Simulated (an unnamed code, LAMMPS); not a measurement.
# A ladder of settings on amorphous Si0.85C0.15 (148 atoms), part 2 of 2

Aim: see how far forces, energy and pressure of amorphous Si0.85C0.15 (148 atoms) move when the settings change, and what each change costs.

unnamed code; Kohn-Sham DFT, PBE, PAW (set soft_2), plane waves.

The cell: 126 Si and 22 C. The quench rate of 50 K/ps is many orders above laboratory rates. The network of bonds at the start is that of the classical potential that made the cell. Only the Γ point is sampled, in a cell whose shortest periodic width is 14 Å.

So far. Step 5 (Functional HSE06): The refusal is over memory: the job needs 11.32 GiB where 8.00 GiB were allowed. Step 6 (Functional r2SCAN (500 eV)): Forces differ from the reference by 87 meV/Å r.m.s., 18 % of their size; the pressure by -1.2 GPa. It took 2.2 min and 12 cycles; the reference's time can't be set against it, since the two runs asked for unlike analyses.

**7. Functional LDA**

LDA has no gradient correction and tends to overbind.

This step: Kohn-Sham DFT, LDA, PAW (set soft_2), plane waves (unnamed code).

input.yaml reads:

```yaml
crystal:
  lattice:
    - [13.5152, 0.0, 0.0]
    - [0.0, 13.5152, 0.0]
    - [0.0, 0.0, 13.5152]
  atoms:
    [... the 148 atom lines of step 3 ...]
kpoints:
  mp_grid: { grid: [1, 1, 1] }
hamiltonian:
  xc: lda
scf:
  occupations: { method: fermi_dirac, width: 0.025 }
output:
  forces: true
  stress: true
  populations: true
  dos:
    method: { smearing: { sigma: 0.08 } }
    de: 0.1
    projected: { site_lists: { C: [C], Si: [Si] } }
  eigenvalues: true
```

Run with:

```sh
$ dft run input.yaml --threads 4 --pin off --max-ram 8192MiB --backend cpu --events-out ev --progress --plain --runs-dir out
```

Numbers of over 12 decimals in the logs are rounded to 6 here.

Log:

```text
[...]
Crystal: 148 atoms, lattice volume = 2468.695 Å³
Basis set: ecut = 420 eV, 48489 PW (Γ)
Bands: 444, of which v1, the nominal top of the filled ones, is band 296 counted from 1 (295 counted from 0)
Symmetry: 1 space group operations
[...]
k-points: 1
[...]
SCF iter   1: F=—  HF=-81981.085020 eV  |F-HF|=—  |Δ(HF+E_count)|=         —  Δρ=6.27e-3  dr2=1.94e0  ethr=1.77e-3  ⟨swp⟩=6.0  Hψ=2069  notcnv=0  defer=67
[...]
SCF iter   8: F=—  HF=-81980.732146 eV  |F-HF|=—  |Δ(HF+E_count)|=   4.68e-7  Δρ=2.82e-6  dr2=4.74e-7  ethr=1.03e-9  ⟨swp⟩=2.0  Hψ=616  notcnv=0  defer=125
SCF iter   9: F=-81980.732146 eV  HF=-81980.732146 eV  |F-HF|=5.54e-8  |Δ(HF+E_count)|=   5.92e-8  Δρ=9.21e-7  dr2=7.33e-8  ethr=1.69e-11  ⟨swp⟩=14.0  Hψ=2751  notcnv=0
SCF 1 converged in 9 iterations: F = -81980.732146 eV  dr2 = 7.33e-8
[...]
SCF converged after 9 iterations
Free energy (F): -81980.732146 eV
[...]
Internal energy: -81980.617280 eV  (E = F + TS)
E sigma→0 (E₀):  -81980.674713 eV
Entropy (-TS):   -0.114867 eV (-0.776 meV/atom)
Fermi energy:    7.322779 eV
[...]
Σ components = -81980.732146   (vs F -81980.732146, Δ=0.00e0)
--- Forces (eV/Å), atoms counted from 1 ---
  atom   1  Si    -0.34006477     1.20635584    -0.60456444
  atom   2  Si     0.84033039    -0.21853678    -0.27163471
  atom   3  Si    -0.21412186     0.43966452    -0.00906531
  atom   4  Si     0.10961317    -0.07695279    -0.31992724
[...]
atom 148  C      0.19660459    -0.30205144     0.43341981
  max |Σ_I F_I| component: 1.25e-4 eV/Å
--- Stress (GPa, compression-positive) ---
       -2.557224      -1.855336      -0.242022
       -1.855336      -0.302670      -1.392180
       -0.242022      -1.392180      -1.089276
  P = ⅓ Tr σ = -1.3164 GPa (-13.164 kbar)
--- Band table (eV) ---
[...]
--- Löwdin populations: 148 sites ---
  site symbol       q [e]
     0     Si      3.8961
     1     Si      3.7207
     2     Si      4.0098
[...]
147      C      4.8271
  spilling = 0.012129 (of n_electrons = 592.000000)
```

Wall time 54 s (4 threads of Arm Neoverse V2, shared host); peak memory 2.9 GiB; 3.5 min of CPU time.

Forces differ from the reference by 62 meV/Å r.m.s., 13 % of their size; the pressure by -4.2 GPa.

**8. Functional PBEsol**

PBEsol restores the gradient expansion of exchange for slowly varying densities and usually gives shorter bonds in solids than PBE.

This step: Kohn-Sham DFT, PBEsol, PAW (set soft_2), plane waves (unnamed code).

Changes to input.yaml since step 7:

```diff
@@ -10,3 +10,3 @@
 hamiltonian:
-  xc: lda
+  xc: pbesol
 scf:
```

Log:

```text
[...]
Crystal: 148 atoms, lattice volume = 2468.695 Å³
Basis set: ecut = 420 eV, 48489 PW (Γ), exchange–correlation on 192×192×192 points (8 copies of the dense FFT grid, shifted against one another)
Bands: 444, of which v1, the nominal top of the filled ones, is band 296 counted from 1 (295 counted from 0)
Symmetry: 1 space group operations
[...]
k-points: 1
[...]
SCF iter   1: F=—  HF=-83681.553414 eV  |F-HF|=—  |Δ(HF+E_count)|=         —  Δρ=5.94e-3  dr2=2.00e0  ethr=1.77e-3  ⟨swp⟩=6.0  Hψ=2060  notcnv=0  defer=68
[...]
SCF iter   8: F=—  HF=-83681.215461 eV  |F-HF|=—  |Δ(HF+E_count)|=   1.24e-7  Δρ=2.33e-6  dr2=6.59e-7  ethr=1.03e-9  ⟨swp⟩=2.0  Hψ=398  notcnv=0  defer=125
SCF iter   9: F=-83681.215461 eV  HF=-83681.215461 eV  |F-HF|=5.38e-8  |Δ(HF+E_count)|=   6.11e-9  Δρ=8.96e-7  dr2=8.85e-8  ethr=1.69e-11  ⟨swp⟩=14.0  Hψ=2754  notcnv=0
SCF 1 converged in 9 iterations: F = -83681.215461 eV  dr2 = 8.85e-8
[...]
SCF converged after 9 iterations
Free energy (F): -83681.215461 eV
[...]
Internal energy: -83681.100969 eV  (E = F + TS)
E sigma→0 (E₀):  -83681.158215 eV
Entropy (-TS):   -0.114492 eV (-0.774 meV/atom)
Fermi energy:    7.460073 eV
[...]
Σ components = -83681.215461   (vs F -83681.215461, Δ=0.00e0)
--- Forces (eV/Å), atoms counted from 1 ---
  atom   1  Si    -0.37252827     1.32738268    -0.63758623
  atom   2  Si     0.82822248    -0.23349153    -0.24261809
  atom   3  Si    -0.22453775     0.41647171    -0.01467752
  atom   4  Si     0.08096972    -0.09207425    -0.32860546
[...]
atom 148  C      0.18171454    -0.31725716     0.46308220
  max |Σ_I F_I| component: 1.18e-4 eV/Å
--- Stress (GPa, compression-positive) ---
       -0.624720      -1.845037      -0.279203
       -1.845037       1.579174      -1.350526
       -0.279203      -1.350526       0.798692
  P = ⅓ Tr σ = 0.5844 GPa (5.844 kbar)
--- Band table (eV) ---
[...]
--- Löwdin populations: 148 sites ---
  site symbol       q [e]
     0     Si      3.8933
     1     Si      3.7189
     2     Si      4.0103
[...]
147      C      4.8322
  spilling = 0.012315 (of n_electrons = 592.000000)
```

Wall time 53 s (4 threads); peak memory 3.1 GiB.

Forces differ from the reference by 31 meV/Å r.m.s., 6.3 % of their size; the pressure by -2.3 GPa.

**9. Another try, on a changed input**

The input is spoilt on purpose; the run shows how that looks.

This step: Kohn-Sham DFT, PBE, PAW (set soft_2), plane waves (unnamed code).

input.yaml, the sections that differ from step 8:

```yaml
hamiltonian:
  xc: pbe
scf:
  occupations: { method: fermi_dirac, width: 5.0 }
  max_iter: 75
output:
  forces: true
# crystal, kpoints: as in step 8
```

Log:

```text
band count auto-derived: 4072 (N_el = 592.0; filled up to band 296; 444 by the electrons, moments and atoms)
Engine: dft, aarch64-unknown-linux-gnu
Pseudopotentials: kind: paw
Pseudopotential: Si, paw, valence charge 4, recommended cutoff 420 eV (normal), Si.paw
Pseudopotential: C, paw, valence charge 4, recommended cutoff 420 eV (normal), C.paw
Functional definition: PBE
  parameter kappa = 0.804
  parameter beta = 0.066725
  exchange = pbe_x(kappa = kappa, mu = beta*pi^2/3)
  correlation = pbe_c(beta = beta)
Crystal: 148 atoms, lattice volume = 2468.695 Å³
Basis set: ecut = 420 eV, 48489 PW (Γ), exchange–correlation on 192×192×192 points (8 copies of the dense FFT grid, shifted against one another)
Bands: 4072, of which v1, the nominal top of the filled ones, is band 296 counted from 1 (295 counted from 0)
Symmetry: 1 space group operations
Space group: P1 (ITA 1), of the structure as read, at distance tolerance 1.4e-4 Å
k-points: 1
Non-local potential: Si, projectors of the file, l = 0: 2, l = 1: 2, l = 2: 2
Non-local potential: C, projectors of the file, l = 0: 2, l = 1: 2, l = 2: 1
PAW form: soft (Blöchl's): semilocal exchange-correlation on the pseudo side does not see the compensation charge
PAW one-centre angular grid: Si, 110 points (default); XC on 64 Gauss nodes
PAW one-centre angular grid: C, 110 points (default); XC on 64 Gauss nodes
Initial density: superposition of atomic densities (neutral atoms: chi_scale 0, normalization atom), corrected by the library's trained network
Initial wavefunctions: pseudopotential atomic-orbital guess
Functional: x = pbe(κ = 0.804, μ = 0.219515), c = pbe(β = 0.066725)
```

The job ended after 3.1 min (4 threads; peak memory 7.4 GiB).

The run was cut off at its time limit.

The change made on purpose: scf.occupations.width = 5.0.

Runs without a result: functional HSE06 (refused); functional HSE06 (refused).

**10. Cost against change**

Each row is set against the plane-wave reference (Kohn-Sham DFT, PBE, PAW (set soft_2), plane waves; r.m.s. force component 0.493 eV/Å). Times are for 4 threads of Arm Neoverse V2, shared host. The reference's time includes grids, which some other runs skip.

```csv
run,"Δ force, r.m.s. (meV/Å)",share of r.m.s. force (%),Δ pressure (GPa),cycles,time,host memory (GiB)
reference,-,-,-,9,56 s,3.1
functional r2SCAN (500 eV),86.6,17.6,-1.22,12,2.2 min,6.4
functional LDA,61.8,12.5,-4.18,9,54 s,2.9
functional PBEsol,31.0,6.29,-2.28,9,53 s,3.1
```

**11. What the reference run shows**

The comparisons rest on this run, so its electronic structure is set out here.

Neighbours are counted within 2.77 Å (Si-Si), 2.28 Å (Si-C), 1.85 Å (C-C).

Length of the force by element and coordination:

| element | coordination | atoms | mean length of the force (eV/Å) | spread | least | most |
| --- | --- | --- | --- | --- | --- | --- |
| C | all | 22 | 0.925 | 0.501 | 0.245 | 1.92 |
| C | 3 | 8 | 0.967 | 0.563 | 0.461 | 1.76 |
| C | 4 | 14 | 0.901 | 0.461 | 0.245 | 1.92 |
| Si | all | 126 | 0.743 | 0.336 | 0.0157 | 1.72 |
| Si | 3 | 3 | 0.920 | 0.303 | 0.561 | 1.30 |
| Si | 4 | 108 | 0.756 | 0.331 | 0.155 | 1.72 |
| Si | 5 | 13 | 0.662 | 0.316 | 0.136 | 1.29 |
| Si | 6 | 2 | 0.273 | 0.258 | 0.0157 | 0.531 |

Löwdin charges by element and coordination (they lack the spilled electrons, 0.050 e an atom on average):

```
element  coordination  atoms  mean charge (e)  spread    least    most
      C           all     22           -0.601   0.246   -0.850  0.0845
      C             3      8           -0.459   0.267   -0.849  0.0845
      C             4     14           -0.682   0.190   -0.850  -0.307
     Si           all    126            0.163   0.177  -0.0684   0.641
     Si             3      3            0.318   0.048    0.280   0.385
     Si             4    108            0.183   0.177  -0.0684   0.641
     Si             5     13          -0.0108  0.0216  -0.0462  0.0287
     Si             6      2           2.0e-4   0.028  -0.0278  0.0282
```

States in the cell by windows of 1 eV, zero at the Fermi level; the larger projections on atomic orbitals stand beside the total:

```csv
from (eV),to (eV),total,Si p,Si s,C p
-18,-17,0.0,0.0,0.0,0.0
-17,-16,3.2,0.4,0.3,0.4
-16,-15,4.8,0.9,0.6,0.4
-15,-14,2.2,0.3,0.4,0.4
-14,-13,14.8,3.6,5.0,0.4
-13,-12,14.8,3.3,5.8,1.5
-12,-11,20.8,5.9,12.1,1.3
-11,-10,30.7,9.5,17.1,2.4
-10,-9,42.9,14.0,24.0,3.7
-9,-8,36.3,13.0,17.5,4.7
-8,-7,37.2,14.3,15.6,6.3
-7,-6,43.8,19.2,14.9,8.7
-6,-5,46.7,26.7,10.4,8.6
-5,-4,57.5,39.1,7.3,10.0
-4,-3,63.5,47.2,6.2,8.8
-3,-2,69.1,54.5,5.4,7.6
-2,-1,60.3,48.2,4.3,6.0
-1,0,41.2,30.1,4.4,4.7
0,1,37.9,24.3,6.4,3.5
1,2,60.9,35.1,12.1,3.6
2,3,71.8,40.9,12.4,3.7
3,4,78.5,43.3,11.5,3.8
```

The curve was stored every 0.10 eV, coarse against its broadening of 0.08 eV, so these counts are rough.

The levels nearest the highest filled one (over half full), pooled over k-points and spins:

| level less the highest filled one (eV) | occupation |
| --- | --- |
| -0.214 | 2 |
| -0.188 | 2.00 |
| -0.170 | 2.00 |
| -0.0916 | 1.97 |
| -0.034 | 1.72 |
| 0 | 1.23 |
| 0.0179 | 0.872 |
| 0.0698 | 0.177 |
| 0.116 | 0.03 |
| 0.146 | 0.009 |
| 0.222 | 0 |
| 0.310 | 0 |

Valence density in the ac plane at fractional y = 0.066, with atoms of Si and C within 0.2 Å of it. It is the smooth field of the valence electrons, not physical close to the nuclei.

Ten even steps from '0' (0.0 e/Å³) to '9' (1.6 e/Å³), each cell a mean:
```
11111100000122221111111000112111000000
01221100000123321000011011111121100000
01111000001122210000011122221121100000
00000000012211111001121122211111000000
00000000122321111111222111100000001111
10000001112111000011111110000000012332
00000012221000000000000000000000001221
00000012221000000000000000000000000000
00000111221000011110000000111000000000
00000112222111111111000002454100000000
00000001222222221111000013686310011000
10000000111111122222100012343111122211
10000000011111011222211111100000123211
11000000012211001112222111100000011222
21100000122111112211221122110000000122
11221111232112345421111122211000000122
00222111222123699841111210011000000011
21111100000011478742122221111100000112
10000000000000112221122211111111100111
00000001110000000112222100001111221100
00000011111000000011232100001110121100
00001121012111100001222111112221121100
11112222122222111111232211122211100001
21002221111221012111232111122110000001
```
Columns run along a (13.5 Å), rows up along c (13.5 Å). Atoms in or near the plane, at fractional coordinates: Si at (0.07, 0.00), Si at (0.82, 0.13), Si at (0.22, 0.10), Si at (0.68, 0.30), Si at (0.02, 0.31), Si at (0.45, 0.57), Si at (0.37, 0.01), C at (0.42, 0.30).

Electrostatic potential energy in the ac plane at fractional y = 0.066, with atoms of Si and C within 0.2 Å of it. With pseudopotentials it is smooth inside the atoms' cores, unlike the true potential.

Values in eV, 13 rows by 16 columns, each cell a mean:
```
-10 -24   3  10   8 -10 -11   7   6   7   8 -12 -19   6  10   9
  8   7   9  10  -3 -27   0   9   6  -7  -1 -12 -18   6  10  10
  9   9   9   4  -1 -13   4   6   3 -21  -8   9  10  10   6   5
 10  11   8   3   6   9  10   8   8   8   8  10  11  10   5   5
 11  10   0 -16   4   9   2  -4   8  10   9   8  10  11  10  10
 10   9   7   0  -2   3 -20 -39   0  10   6 -15   5   8   8   9
  7  10  11   8  -1   3   4  -4   3   6   4   5   8   5  -6 -15
  4   9  10   8  -8  -2   6 -16 -17   4   3   8  10   9  -1  -8
-35  -4   4   3 -23 -14 -12  -6   4   5 -22 -19   8  11   9 -10
-18   2   6   7   7   7 -16 -10 -13  -1 -20 -17   7  10   9  -2
  9  10   7   2   6   9   9   1 -24  -3   8   7  -8 -16   5   7
  9   8  -7 -41 -12   7   7   9   2 -11   4   7 -18 -30   3   9
-12 -28  -2  -9   1 -23 -27   5   2  -6   5   6   6   7   9   8
```
Columns run along a (13.5 Å; values clipped at the 3rd and 97th percentile), rows up along c (13.5 Å). Atoms in or near the plane, at fractional coordinates: Si at (0.07, 0.00), Si at (0.82, 0.13), Si at (0.22, 0.10), Si at (0.68, 0.30), Si at (0.02, 0.31), Si at (0.45, 0.57), Si at (0.37, 0.01), C at (0.42, 0.30).

Mean Löwdin charges: C -0.60, Si +0.16 e (they miss 1.2 % of the electrons, so they add up to more than the cell's charge). Within 0.4 eV of the Fermi level the largest share is Si p (71 % of the projected weight).

**12. Distances and neighbours**

These statistics describe the geometry on which the runs were made.

Density 2.56 g/cm³, 16.68 Å³ an atom.

g(r), total and by pair (bins of 0.2 Å):

```csv
r (Å),total,Si-Si,Si-C,C-C
1.40,0.25,0.00,0.00,11.35
1.60,0.12,0.00,0.00,5.25
1.80,0.44,0.00,1.75,0.00
2.00,1.04,0.00,4.14,0.00
2.20,0.65,0.89,0.00,0.00
2.40,2.76,3.79,0.00,0.69
2.60,0.34,0.34,0.10,3.08
2.80,0.20,0.00,0.79,0.00
3.00,0.67,0.73,0.56,0.00
3.20,0.85,0.91,0.62,1.53
3.40,1.08,0.95,1.38,1.78
3.60,1.71,1.52,2.29,0.95
3.80,1.72,1.79,1.57,0.84
4.00,1.19,1.37,0.78,0.24
4.20,0.89,0.89,0.88,1.14
4.40,0.79,0.76,0.88,0.62
4.60,0.81,0.80,0.82,1.14
4.80,0.80,0.71,1.06,0.89
5.00,0.92,0.89,1.02,0.81
5.20,0.97,1.03,0.80,1.04
5.40,1.01,0.98,1.07,1.11
5.60,0.92,0.94,0.88,0.91
5.80,1.07,1.16,0.87,0.60
6.00,1.00,1.00,1.04,0.45
6.20,0.94,0.93,0.94,1.06
6.40,1.09,1.10,1.04,1.37
6.60,1.00,0.96,1.08,1.41
```

Bonds by pair of elements; cutoffs follow the first minimum of g(r), held within bounds set by covalent radii, and pairs that aren't listed don't count as bonded:

```csv
pair A-B,cutoff (Å),bonds,mean length (Å),spread (Å),shortest (Å),B about A,A about B
Si-Si,2.77,228,2.37,0.078,2.22,3.62,3.62
Si-C,2.28,62,1.93,0.057,1.79,0.492,2.82
C-C,1.85,9,1.49,0.029,1.43,0.818,0.818
```

How many atoms have how many bonded neighbours:

```
element  mean  3    4   5  6
      C  3.64  8   14   0  0
     Si  4.11  3  108  13  2
```

Rings of the network by King's shortest-path rule, up to 12 atoms, one path for each pair of neighbours; H, halogens, alkali and alkaline-earth atoms are left out, and the last column divides by all other atoms, bonded or not:

| ring size (atoms) | rings | per network atom |
| --- | --- | --- |
| 4 | 8 | 0.054 |
| 5 | 70 | 0.473 |
| 6 | 132 | 0.892 |
| 7 | 69 | 0.466 |
| 8 | 22 | 0.149 |
| 9 | 2 | 0.014 |

Counting bonds as in the table, 64 % of C atoms have 4 and 86 % of Si atoms have 4 bonded neighbours. Rings of 6 atoms are the most common (44 % of those counted); sizes run from 4 to 9.

Local excerpt of 8 atoms (numbers count through the whole input) about Si102, picked at random; x, y, z are measured from there.

```
 atom      x      y      z  distance (Å)  bonds  Löwdin charge (e)     Fx     Fy  Fz (eV/Å)
Si102   0.00   0.00   0.00          0.00      4               0.02   0.08   0.34      -0.48
 Si99   1.40  -1.80   0.11          2.28      4               0.03   0.07   0.28      -0.38
 Si51   1.26   1.72   0.90          2.31      4               0.06  -0.19   0.02       0.16
 Si98  -0.24   0.25  -2.34          2.37      4               0.33   0.24  -0.11       0.15
 Si49  -1.65  -0.21   1.77          2.43      6              -0.03  -0.01   0.01       0.01
 Si10  -3.03   0.45  -0.14          3.07      4               0.09  -0.19  -0.17       0.04
 Si69  -2.19   1.61  -1.93          3.34      4               0.05   0.46   0.05       0.05
 Si62   1.67   0.79   3.05          3.56      4               0.26  -0.38   0.40       0.08
```

The column of bonds counts only the pairs Si-Si within 2.77 Å, Si-C within 2.28 Å, C-C within 1.85 Å; other neighbours, such as metal atoms beside each other in a compound, aren't counted, and periodic images can show an atom twice.

**13. Outcome**

* free energy per atom: -578.1956 eV/atom
* pressure: 2.867 GPa
* r.m.s. force component: 0.4932 eV/Å
* wall time of the 5 DFT runs: 8 min

In words: Changes of model move the forces as follows: functional PBEsol (6.3 %), functional LDA (13 %) and functional r2SCAN (500 eV) (18 %). No finished run tests a higher cutoff or a denser k-mesh on its own, so convergence there is open, and in a cell without a clear gap sampling can be the largest error.

4 levels are partly filled, by over 2 % (at Γ alone): at this level the cell shows no clear gap. Levels of broken or missing bonds inside a gap of the host would look the same. Counting bonds as in the table, 64 % of C atoms have 4 and 86 % of Si atoms have 4 bonded neighbours.

What to keep in mind: The force components of 0.49 eV/Å r.m.s. hold both thermal displacement and the mismatch between the potential that made the cell and DFT. The pressure of 2.9 GPa is that of one thermal frame, in which the classical model's bond lengths enter as well as the volume, without the kinetic term.

[Logs are printed without paths, hosts, clocks, repeated set-up lines and the standing remarks that a program may print on its own settings, such as how far it seeks lower states.]

[Hosts, paths, dates, database ids (printed as entryN), source tags and the programs' standing remarks are cut or masked in the printed files.]
